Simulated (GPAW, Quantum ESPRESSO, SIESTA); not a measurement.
## zincblende SiC: pressure against volume, fitted and tested on a withheld row

System: zincblende SiC, 1 Si and 1 C in the cell, space group F-43m.

Method: Kohn-Sham DFT, PBE, GBRV 1.5 ultrasoft pseudopotentials, plane waves (Quantum ESPRESSO 7.5). Settings shared by all rows: setting pp gbrv-pbe-1.5, setting xc PBE, setting ecut 50, setting ecutrho 300, setting stress on, setting alpha 0.7, setting mix plain, setting width 0.01, setting sym 1, setting ε 1.00e-8, setting k (9, 9, 9), 9×9×9 k-mesh.

Each row is one run; the cell is scaled evenly and the fractional positions agree within 0.0002.

The table, with one value held back (times on 2 MPI ranks of INTEL XEON PLATINUM 8581C at 2.10GHz (Emerald Rapids), shared host):

```csv
volume (Å³/atom),pressure (GPa),time
9.6632,20.56,2.7 s
9.8732,14.58,2.5 s
10.083,9.16,2.6 s
10.293,4.24,3.1 s
10.503,-0.20,3.1 s
10.713,-4.24,3.2 s
10.924,?,3.2 s
11.134,-11.20,3.2 s
11.344,-14.19,3.2 s
```

Choose a law, fit it, and give the withheld pressure (volume = 10.924 Å³/atom).

**Law.** The bulk modulus is B = −dP/d ln V, and it changes with volume, so the pressure is fitted as a parabola in u = ln(V/10.503). In symbols, P = c0 + c1 u + c2 u², with pressure in GPa.

**Fit.** Least squares on 8 rows gives c0 = -0.21888, c1 = -213.517 and c2 = 423.949.

```csv
volume (Å³/atom),u,computed,fit,computed − fit
9.6632,-0.083336,20.56,20.519,0.041
9.8732,-0.061837,14.58,14.605,-0.025
10.083,-0.04081,9.16,9.201,-0.041
10.293,-0.020197,4.24,4.266,-0.026
10.503,0,-0.20,-0.219,0.019
10.713,0.019797,-4.24,-4.280,0.040
11.134,0.058343,-11.20,-11.233,0.033
11.344,0.077028,-14.19,-14.150,-0.040
```

At V = 10.503, where u = 0, the slope gives B = −dP/d ln V = 214 GPa. The fit crosses zero pressure at u = -0.00102, V = 10.49 Å³/atom.

**Prediction.** At volume = 10.924 Å³/atom, u = 0.039301, so the law predicts -7.956 GPa. The computed value is -7.89 GPa, 0.066 above the prediction (0.8 % of it). The row lies between fitted rows, so this is an interpolation. The miss is 1.9 times the rms residual of the fit, 0.034.

[Logs are printed without paths, hosts, clocks, repeated set-up lines and the standing remarks that a program may print on its own settings, such as how far it seeks lower states.]

[Hosts, paths, dates, database ids (printed as entryN), source tags and the programs' standing remarks are cut or masked in the printed files.]
